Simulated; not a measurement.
Computed results, one entry a study.

```json
{"subject": "1T-CrTe2 bilayer (AB) in a perpendicular field", "lattice_ang": [[3.6513, 0.0, -0.0], [-1.8257, 3.1621, -0.0], [0.0, 0.0, 28.4892]], "atoms": [["Te", 0.6667, 0.3333, 0.3159], ["Cr", 1.0, 1.0, 0.3798], ["Te", 0.3333, 0.6667, 0.4427], ["Te", 1.0, 1.0, 0.5573], ["Cr", 0.3333, 0.6667, 0.6202], ["Te", 0.6667, 0.3333, 0.6841]], "method": "plane-wave DFT, PBE+U-D3(BJ), built-in PAW (and 1 further level or step)", "program": "unnamed code", "settings_of_one_run": "cutoff 420 eV, 18×18×1 k-mesh, smearing width 0.02585 eV, collinear spin, 2 layers, stack 1T-CrTe2 bilayer (AB), PAW set soft 2, Hubbard terms Cr d U_eff 4 eV, starting moments -0.28 3.58 -0.29 -0.29 3.58 -0.28 μB", "cost": "7 runs, 2.9 h in all on 4 threads of Arm Neoverse V2, shared host (the runs of this entry)", "notes": "In doubt: warnings of the run leave room for a lower electronic state, so energies may not be the lowest and differences between runs may mislead. The run is spin-polarised, with a total moment of 5.95 μB a cell (absolute 9.64). The program’s warnings: filled band counts differ across k points, other magnetic order and stability check not made. Spin-orbit coupling is left out, which matters for the bands of elements this heavy. The program flags that a lower electronic or magnetic state may exist in some of these runs, so differences between them are in doubt.", "results": {"gap_without_field": "none", "work_function_upper_face": "5.12 eV", "equivalent_conductor_thickness_atoms_held": "13.1 Å"}}
```

[Logs are printed without paths, hosts, clocks, repeated set-up lines and the standing remarks that a program may print on its own settings, such as how far it seeks lower states.]

[Hosts, paths, dates, database ids (printed as entryN), source tags and the programs' standing remarks are cut or masked in the printed files.]

[Maps of the electrostatic potential energy from the program leave out the sawtooth potential of an applied field or a dipole correction, so their vacuum need not be flat; planar profiles and work functions include it.]
